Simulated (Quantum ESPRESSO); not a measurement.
# TiB2 (P6/mmm): the B K absorption edge

Aim: the near-edge shape at the B K edge of TiB2 (P6/mmm), and what the core hole does to it.

Main program and level: Quantum ESPRESSO 7.5; X-ray absorption near-edge structure, plane-wave PAW LDA, one-electron final states by a Lanczos continued fraction.

**1. Starting point**

Symmetry: P6/mmm, No. 191, hexagonal system. Conventional cell: a = 3.029 Å, b = 3.029 Å, c = 3.228 Å, α = 90.00°, β = 90.00°, γ = 120.00°. Nearest to Ti lie 12 B at 2.38 Å. B has 3 B at 1.75 Å and 6 Ti at 2.38 Å nearest. Farther neighbours are not listed.

**2. The field without a hole**

A plain self-consistent run shows whether there is a gap, which decides the set-up of the core-hole run.

The PAW data sets are made with ld1.x, with reconstruction data.

scf.in reads:

```
&control
   calculation='scf', prefix='x', pseudo_dir='../pp', outdir='tmp', tprnfor=.true.
/
&system
   ibrav=0, nat=3, ntyp=3, nbnd=13
   ecutwfc=57, ecutrho=560
   occupations='smearing', smearing='mv', degauss=0.015
/
&electrons
   conv_thr=3.0e-08, electron_maxstep=120
   mixing_beta=0.5
/
ATOMIC_SPECIES
Ti 1.0 Ti.lda-spn-kjpaw.UPF
B3 1.0 B.lda-n-kjpaw.UPF
B 1.0 B.lda-n-kjpaw.UPF
CELL_PARAMETERS angstrom
  3.02920000 0.00000000 0.00000000
  -1.51460000 2.62336415 0.00000000
  0.00000000 0.00000000 3.22840000
ATOMIC_POSITIONS crystal
Ti   0.00000000 0.00000000 0.00000000
B3   0.66666667 0.33333333 0.50000000
B    0.33333333 0.66666667 0.50000000
K_POINTS automatic
10 10 8 0 0 0
```

Started as:

```sh
> OMP_NUM_THREADS=1 mpirun --oversubscribe --bind-to none -np 4 pw.x -nk 4 -in scf.in > scf.out
```

The log of the run:

```text
     [... banner and references ...]
using ibrav=0 with symmetry is DISCOURAGED, use correct ibrav instead

     G-vector sticks info
     --------------------

     Using Slab Decomposition

     bravais-lattice index     =            0
     lattice parameter (alat)  =       5.7244  a.u.
     unit-cell volume          =     173.1293 (a.u.)^3
     number of atoms/cell      =            3
     number of atomic types    =            3
     number of electrons       =        18.00
     number of Kohn-Sham states=           13
     kinetic-energy cutoff     =      57.0000  Ry
     charge density cutoff     =     560.0000  Ry
     scf convergence threshold =      3.0E-08
     mixing beta               =       0.5000
     number of iterations used =            8  plain     mixing
     Exchange-correlation= SLA  PZ   NOGX NOGC
                           (   1   1   0   0   0   0   0)

     celldm(1)=   5.724358  celldm(2)=   0.000000  celldm(3)=   0.000000
     celldm(4)=   0.000000  celldm(5)=   0.000000  celldm(6)=   0.000000

     crystal axes: (cart. coord. in units of alat)
               a(1) = (   1.000000   0.000000   0.000000 )
               a(2) = (  -0.500000   0.866025   0.000000 )
               a(3) = (   0.000000   0.000000   1.065760 )

     reciprocal axes: (cart. coord. in units 2 pi/alat)
               b(1) = (  1.000000  0.577350 -0.000000 )
               b(2) = (  0.000000  1.154701  0.000000 )
               b(3) = (  0.000000 -0.000000  0.938298 )

     PseudoPot. #1 for Ti:     Pseudo is Projector augmented-wave + core cor, Zval = 12.0

     ../pp/B.lda-n-kjpaw.UPF
     Pseudo is Projector augmented-wave + core cor, Zval =  3.0
     Shape of augmentation charge: PSQ
     Using radial grid of 1059 points,  4 beta functions with:
                l(1) =   0
                l(2) =   0
                l(3) =   1
                l(4) =   1
     Q(r) pseudized with 0 coefficients

     ../pp/B.lda-n-kjpaw.UPF
     Pseudo is Projector augmented-wave + core cor, Zval =  3.0
     Shape of augmentation charge: PSQ
     Using radial grid of 1059 points,  4 beta functions with:
                l(1) =   0
                l(2) =   0
                l(3) =   1
                l(4) =   1
     Q(r) pseudized with 0 coefficients

     atomic species   valence    mass     pseudopotential
     Ti               12.00     1.00000     Ti( 1.00)
     B3                3.00     1.00000     B ( 1.00)
     B                 3.00     1.00000     B ( 1.00)

     12 Sym. Ops. (no inversion) found

   Cartesian axes

     site n.     atom                  positions (alat units)
         1        Ti     tau(   1) = (   0.0000000   0.0000000   0.0000000  )
         2        B3     tau(   2) = (   0.5000000   0.2886751   0.5328800  )
         3        B      tau(   3) = (  -0.0000000   0.5773503   0.5328800  )

     number of k points=    70  Marzari-Vanderbilt smearing, width (Ry)=  0.0150
                       cart. coord. in units 2pi/alat
        k(    1) = (   0.0000000   0.0000000   0.0000000), wk =   0.0025000
        k(    2) = (   0.0000000   0.0000000   0.1172872), wk =   0.0050000
        k(    3) = (   0.0000000   0.0000000   0.2345744), wk =   0.0050000
        k(    4) = (   0.0000000   0.0000000   0.3518616), wk =   0.0050000
        k(    5) = (   0.0000000   0.0000000  -0.4691488), wk =   0.0025000
[...]
k(   68) = (   0.3000000   0.5196152   0.2345744), wk =   0.0300000
        k(   69) = (   0.3000000   0.5196152   0.3518616), wk =   0.0300000
        k(   70) = (   0.3000000   0.5196152  -0.4691488), wk =   0.0150000

     Dense  grid:    38817 G-vectors     FFT dimensions: (  45,  45,  45)

     Smooth grid:    10031 G-vectors     FFT dimensions: (  27,  27,  30)

     Initial potential from superposition of free atoms

     starting charge      17.9983, renormalised to      18.0000
[...]
total energy              =    -202.17721653 Ry
     estimated scf accuracy    <       0.00000480 Ry

     iteration #  7     ecut=    57.00 Ry     beta= 0.50
     Davidson diagonalization with overlap
     ethr =  2.66E-08,  avg # of iterations =  2.3

     total energy              =    -202.17721763 Ry
     estimated scf accuracy    <       0.00000006 Ry

     iteration #  8     ecut=    57.00 Ry     beta= 0.50
     Davidson diagonalization with overlap
     ethr =  3.43E-10,  avg # of iterations =  3.4

     total energy              =    -202.17721764 Ry
     estimated scf accuracy    <       0.00000004 Ry

     iteration #  9     ecut=    57.00 Ry     beta= 0.50
     Davidson diagonalization with overlap
     ethr =  2.23E-10,  avg # of iterations =  2.0

     End of self-consistent calculation

          k = 0.0000 0.0000 0.0000 (  1215 PWs)   bands (ev):

   -41.4867 -18.1548 -17.8412 -17.8412   1.5302  12.2589  12.2589  12.6006
    12.7337  16.7393  16.7393  18.4951  18.4951

          k = 0.0000 0.0000 0.1173 (  1239 PWs)   bands (ev):

   -41.4845 -18.1857 -17.8388 -17.8388   1.7393  11.0610  12.4232  12.4232
    14.0620  16.2693  16.2693  18.1433  18.1433

          k = 0.0000 0.0000 0.2346 (  1245 PWs)   bands (ev):

   -41.4790 -18.2593 -17.8329 -17.8329   2.3164   9.3997  12.9053  12.9053
    15.2268  15.4707  15.4707  17.2371  17.2371

          k = 0.0000 0.0000 0.3519 (  1238 PWs)   bands (ev):

   -41.4735 -18.3317 -17.8269 -17.8269   3.0741   7.9637  13.6577  13.6577
    14.8851  14.8851  16.0943  16.0943  16.1120

          k = 0.0000 0.0000-0.4691 (  1262 PWs)   bands (ev):

   -41.4713 -18.3616 -17.8246 -17.8246   3.5026   7.3061  14.3233  14.3233
    14.6773  14.6773  15.2754  15.2754  16.4683

          k = 0.0000 0.1155 0.0000 (  1238 PWs)   bands (ev):

[...]
k = 0.0000 0.1155-0.4691 (  1258 PWs)   bands (ev):

[...]
k = 0.0000 0.2309-0.4691 (  1260 PWs)   bands (ev):

[...]
k = 0.0000 0.3464-0.4691 (  1262 PWs)   bands (ev):

[...]
k = 0.0000 0.4619-0.4691 (  1258 PWs)   bands (ev):

[...]
k = 0.0000-0.5774 0.0000 (  1270 PWs)   bands (ev):

[...]
k = 0.0000-0.5774 0.1173 (  1260 PWs)   bands (ev):

[...]
k = 0.0000-0.5774 0.2346 (  1272 PWs)   bands (ev):

[...]
k = 0.0000-0.5774 0.3519 (  1262 PWs)   bands (ev):

[...]
k = 0.0000-0.5774-0.4691 (  1248 PWs)   bands (ev):

[...]
k = 0.2000 0.4619-0.4691 (  1254 PWs)   bands (ev):

[...]
k = 0.2000 0.5774-0.4691 (  1264 PWs)   bands (ev):

[...]
k = 0.3000 0.5196 0.1173 (  1262 PWs)   bands (ev):

[...]
k = 0.3000 0.5196 0.2346 (  1258 PWs)   bands (ev):

   -41.4157 -18.1654 -18.1525 -18.0738   6.0205   7.0268   8.4979  11.9799
    12.4470  16.9169  17.6316  17.6828  20.4084

          k = 0.3000 0.5196 0.3519 (  1262 PWs)   bands (ev):

   -41.4105 -18.2280 -18.1418 -18.0640   5.9674   6.9567   9.0213  11.6850
    11.9995  17.2645  18.2588  18.5875  19.7322

          k = 0.3000 0.5196-0.4691 (  1262 PWs)   bands (ev):

   -41.4084 -18.2538 -18.1374 -18.0598   5.9360   6.9256   9.2802  11.5670
    11.8495  17.3368  18.8089  18.9800  19.2637

     the Fermi energy is    14.8083 ev

!    total energy              =    -202.17721765 Ry
     total all-electron energy =     -1802.737428 Ry
     estimated scf accuracy    <          1.5E-10 Ry
     smearing contrib. (-TS)   =      -0.00028495 Ry
     internal energy E=F+TS    =    -202.17693270 Ry

     The total energy is F=E-TS. E is the sum of the following terms:
     one-electron contribution =     -28.11931474 Ry
     hartree contribution      =      24.30158577 Ry
     xc contribution           =     -24.49893901 Ry
     ewald contribution        =    -102.61755190 Ry
     one-center paw contrib.   =     -71.24271281 Ry

     convergence has been achieved in   9 iterations

     Forces acting on atoms (cartesian axes, Ry/au):

     atom    1 type  1   force =     0.00000000    0.00000000    0.00000000
     atom    2 type  2   force =     0.00000000    0.00000000    0.00000000
     atom    3 type  3   force =     0.00000000    0.00000000    0.00000000

     Total force =     0.000000     Total SCF correction =     0.000000

     XML data file, charge density, pseudopotentials, collected wavefunctions

=------------------------------------------------------------------------------=
   JOB DONE.
=------------------------------------------------------------------------------=
```

Wall time 4.7 s (4 MPI ranks of AMD EPYC 9R14 (Zen 4), shared host); peak memory 0.1 GiB.

Absorbing atoms carry a label of their own (element plus a letter or digit), as the spectrum program needs them as separate species.

The mesh shows no gap, so the system is treated as a metal and the core electron is put at the Fermi level (neutral cell).

**3. Spectrum without a core hole, B atom 2**

Without a hole the spectrum is the empty density of states of the right symmetry on the absorber, weighted by matrix elements. It needs only the small cell and serves as the baseline.

The absorber has 3 B at 1.75 Å (trigonal planar, site symmetry -6m2).

xspectra.in reads:

```
&input_xspectra
   calculation='xanes_dipole', edge='K'
   prefix='x', outdir='tmp', xiabs=2, xe0=14.8083
   xonly_plot=.false., x_save_file='xanes.sav'
   xniter=3000, xcheck_conv=20, xerror=0.005
   xcoordcrys=.false., xepsilon(1)=1, xepsilon(2)=0, xepsilon(3)=0
/
&plot
   xnepoint=413, xemin=-10, xemax=45, terminator=.true., cut_occ_states=.true.
   xgamma=0.4
/
&pseudos
   filecore='../B.wfc'
/
&cut_occ
   cut_desmooth=0.1, cut_stepl=0.05, cut_stepu=0.05, cut_ierror=1e-5
/
11 11 9 0 0 0
```

Started as:

```sh
> OMP_NUM_THREADS=1 mpirun --oversubscribe --bind-to none -np 4 xspectra.x -nk 4 -in xspectra.in > xspectra.out
```

The log of the run:

```text
     [... banner and references ...]
Reading input_file

     calculation: xanes_dipole

     xepsilon  [cartesian coordinates]:   1.000000   0.000000   0.000000

     xonly_plot: FALSE
        => complete calculation: Lanczos + spectrum plot

     filecore (core-wavefunction file): ../B.wfc

     main plot parameters:
        cut_occ_states: TRUE
        gamma_mode:  constant
        -> using xgamma [eV]:  0.40
        xemin [eV]: -10.00
        xemax [eV]:  45.00
        xnepoint:  413
        xe0 [eV]:  14.808300 (energy zero read in input file)

[...]
Results of STEP 1 successfully written in x_save_file
     x_save_file name:
     ->  xanes.sav
     x_save_file version:  2

     ... End STEP 1 ...

     ... Begin STEP 2 ...

     The spectrum is calculated using the following parameters:
        xe0 [eV]:   14.8083
        the occupied states are elimintate from the spectrum
        xemin [eV]: -10.00
        xemax [eV]:  45.00
        xnepoint:  413
        constant broadening parameter [eV]:    0.400
        Core level energy [eV]:  -188.0
         (from electron binding energy of neutral atoms in X-ray data booklet)

     Cross-section successfully written in xanes.dat

     ... End STEP 2 ...

                                END JOB XSpectra
```

Elapsed: 53 s, on 4 MPI ranks; peak memory 0.13 GiB.

The B K spectrum, B atom 2, no core hole (energy from the energy zero of the input (xe0, at the border of filled and empty states); intensity scaled to a mean of 1 over the first 20 eV; the points at xe0, where the cut of filled states can leave a spike, are interpolated; polarised curves are means over the symmetry-equivalent atoms):

```
E (eV)  isotropic  ε ⊥ c  ε ∥ c
  -2.0       0.03   0.03   0.03
  -1.5       0.04   0.04   0.04
  -1.0       0.05   0.05   0.05
  -0.5       0.07   0.07   0.08
   0.0       0.13   0.13   0.14
   0.5       0.21   0.20   0.22
   1.0       0.32   0.32   0.32
   1.5       0.41   0.42   0.40
   2.0       0.52   0.56   0.45
   2.5       0.58   0.67   0.41
   3.0       0.66   0.78   0.41
   3.5       0.63   0.66   0.56
   4.0       0.58   0.50   0.75
   4.5       0.54   0.38   0.87
   5.0       0.49   0.24   0.99
   5.5       0.61   0.22   1.39
   6.0       0.75   0.25   1.75
   6.5       1.02   0.35   2.37
   7.0       1.16   0.45   2.57
   7.5       1.02   0.51   2.03
   8.0       0.90   0.68   1.33
   8.5       0.88   0.87   0.90
   9.0       0.91   1.00   0.72
   9.5       1.07   1.17   0.85
  10.0       1.05   1.24   0.67
  10.5       1.13   1.41   0.57
  11.0       1.32   1.59   0.77
  11.5       1.08   1.20   0.83
  12.0       0.96   1.14   0.61
  12.5       1.15   1.38   0.69
  13.0       1.27   1.40   1.01
  13.5       1.16   1.21   1.05
  14.0       1.17   1.30   0.91
  14.5       1.39   1.59   0.98
  15.0       1.38   1.50   1.14
  15.5       1.21   1.19   1.23
  16.0       1.23   1.14   1.42
  16.5       1.41   1.33   1.57
  17.0       1.42   1.43   1.39
  17.5       1.73   2.04   1.11
  18.0       2.24   2.94   0.84
  18.5       1.98   2.69   0.55
  19.0       1.35   1.86   0.35
  19.5       0.83   1.11   0.28
  20.0       0.48   0.61   0.23
  20.5       0.36   0.44   0.20
  21.0       0.35   0.42   0.21
  21.5       0.32   0.34   0.28
  22.0       0.35   0.30   0.43
  22.5       0.37   0.26   0.58
  23.0       0.39   0.25   0.67
  23.5       0.36   0.24   0.61
  24.0       0.47   0.29   0.82
  24.5       0.57   0.35   1.00
  25.0       0.61   0.43   0.97
  25.5       0.56   0.42   0.84
  26.0       0.58   0.49   0.76
  26.5       0.63   0.59   0.71
  27.0       0.72   0.67   0.81
  27.5       0.77   0.71   0.88
  28.0       0.72   0.66   0.83
  28.5       0.80   0.82   0.77
  29.0       0.96   1.01   0.88
  29.5       1.01   1.10   0.83
  30.0       0.84   0.87   0.77
  30.5       0.71   0.71   0.71
  31.0       0.76   0.79   0.70
  31.5       0.89   0.97   0.75
  32.0       0.96   0.99   0.88
```

Main maxima below 24 eV (height): 3.1 eV (0.66), 7.1 eV (1.16), 11.0 eV (1.32), 13.1 eV (1.28), 14.6 eV (1.40) and 18.0 eV (2.26). A K edge sees empty p states on the absorber.

**4. Another broadening**

The final state's lifetime shortens with energy, so measured features broaden above the edge; the saved Lanczos coefficients are redrawn with a width that grows.

xspectra_plot.in reads:

```
&input_xspectra
   calculation='xanes_dipole', edge='K'
   prefix='x', outdir='tmp', xiabs=2, xe0=14.8083
   xonly_plot=.true., x_save_file='xanes.sav'
   xniter=3000, xcheck_conv=20, xerror=0.005
   xcoordcrys=.false., xepsilon(1)=1, xepsilon(2)=0, xepsilon(3)=0
/
&plot
   xnepoint=413, xemin=-10, xemax=45, terminator=.true., cut_occ_states=.true.
   gamma_mode='variable', gamma_energy(1)=4, gamma_energy(2)=25, gamma_value(1)=0.3, gamma_value(2)=2.5
/
&pseudos
   filecore='../B.wfc'
/
&cut_occ
   cut_desmooth=0.1, cut_stepl=0.05, cut_stepu=0.05, cut_ierror=1e-5
/
11 11 9 0 0 0
```

Started as:

```sh
> OMP_NUM_THREADS=1 xspectra.x -in xspectra_plot.in > xspectra_plot.out
```

The log of the run:

```text
     [... banner and references ...]
Reading input_file
     -------------------------------------------------------------------------

     calculation: xanes_dipole

     xonly_plot: TRUE
        => only the spectrum plot

     main plot parameters:
        cut_occ_states: TRUE
        gamma_mode:  variable
        -> first, constant up to point ( 4.00, 0.30) [eV]
        -> then, linear up to point (25.00, 2.50) [eV]
        -> finally, constant up to xemax
        xemin [eV]: -10.00
        xemax [eV]:  45.00
        xnepoint:  413
[...]
xemin [eV]: -10.00
        xemax [eV]:  45.00
        xnepoint:  413
        energy-dependent broadening parameter:
         -> first, constant up to point ( 4.00, 0.30) [eV]
         -> then, linear up to point (25.00, 2.50) [eV]
         -> finally, constant up to xemax
        Core level energy [eV]:  -188.0
         (from electron binding energy of neutral atoms in X-ray data booklet)

     Cross-section successfully written in xanes.dat

     -------------------------------------------------------------------------
                                END JOB XSpectra
     -------------------------------------------------------------------------
[key lines of the parts left out:]
Fermi level [eV]:  14.8851
```

The job ended after 18 s (1 MPI rank; peak memory 0.11 GiB).

With a Lorentzian half width 0.3 eV up to 4 eV, rising linearly to 2.5 eV at 25 eV, the maxima are 2.9 eV (0.75), 4.2 eV (0.65), 7.0 eV (1.15), 11.0 eV (1.20) and 17.5 eV (1.43).

**5. Supercell without a hole, the energy reference**

The photon energy needs a difference of total energies, so the cell and mesh of the coming hole run are first run without a hole.

scf.in reads:

```
&control
   calculation='scf', prefix='x', pseudo_dir='../pp', outdir='tmp', tprnfor=.true.
/
&system
   ibrav=0, nat=18, ntyp=2, nbnd=66
   ecutwfc=57, ecutrho=560
   occupations='smearing', smearing='mv', degauss=0.015
/
&electrons
   conv_thr=1.8e-07, electron_maxstep=120
   mixing_beta=0.5
/
ATOMIC_SPECIES
Ti 1.0 Ti.lda-spn-kjpaw.UPF
B 1.0 B.lda-n-kjpaw.UPF
CELL_PARAMETERS angstrom
  0.00000000 5.24672831 0.00000000
  -4.54380000 -2.62336415 0.00000000
  0.00000000 0.00000000 6.45680000
ATOMIC_POSITIONS crystal
Ti   0.00000000 0.00000000 0.00000000
Ti   0.33333333 0.66666667 0.00000000
Ti   0.00000000 0.00000000 0.50000000
Ti   0.66666667 0.33333333 0.00000000
Ti   0.33333333 0.66666667 0.50000000
Ti   0.66666667 0.33333333 0.50000000
B    0.00000000 0.66666667 0.25000000
B    0.33333333 0.33333333 0.25000000
B    0.00000000 0.66666667 0.75000000
B    0.66666667 0.00000000 0.25000000
B    0.33333333 0.33333333 0.75000000
B    0.66666667 0.00000000 0.75000000
B    0.33333333 0.00000000 0.25000000
B    0.66666667 0.66666667 0.25000000
B    0.33333333 0.00000000 0.75000000
B    0.00000000 0.33333333 0.25000000
B    0.66666667 0.66666667 0.75000000
B    0.00000000 0.33333333 0.75000000
K_POINTS automatic
6 6 4 0 0 0
```

Started as:

```sh
> OMP_NUM_THREADS=1 mpirun --oversubscribe --bind-to none -np 4 pw.x -nk 4 -in scf.in > scf.out
```

The log of the run:

```text
     [... banner and references ...]
[banner, memory and clock lines left out]
Found identity + (  0.3333 -0.3333  0.0000) symmetry
     This is a supercell, fractional translations are disabled
     using ibrav=0 with symmetry is DISCOURAGED, use correct ibrav instead

     G-vector sticks info

     bravais-lattice index     =            0
     lattice parameter (alat)  =       9.9149  a.u.
     unit-cell volume          =    1038.7755 (a.u.)^3
[...]
atom    3 type  1   force =     0.00000000   -0.00000000    0.00000000
[...]
atom   17 type  2   force =     0.00000726   -0.00000419    0.00000200
     atom   18 type  2   force =    -0.00000726   -0.00000419    0.00000200

     Total force =     0.000030     Total SCF correction =     0.000246
     SCF correction compared to forces is large: reduce conv_thr to get better values

     XML data file, charge density, pseudopotentials, collected wavefunctions
[key lines of the parts left out:]
!    total energy              =   -1213.06355466 Ry
the Fermi energy is    14.8569 ev
convergence has been achieved in  12 iterations
```

Elapsed: 63 s, on 4 MPI ranks; peak memory 0.43 GiB; 4.1 min of CPU time.

Reference energy: -147164.957 eV with the cores included.

(Continued in part 2 of 4.)

[Banner, clock and machine lines of the logs are left out without a mark of their own.]

[Logs are printed without paths, hosts, clocks, repeated set-up lines and the standing remarks that a program may print on its own settings, such as how far it seeks lower states.]

[Hosts, paths, dates, database ids (printed as entryN), source tags and the programs' standing remarks are cut or masked in the printed files.]

[Lists of maxima count a maximum above −3 eV only where it reaches 4 % of the highest in the window and stands out from its surroundings by 2 % of it (1.5 % where it reaches 55 %); shoulders and weaker maxima are passed over, and of the rest the first, up to two pre-edge ones and the few strongest are named.]
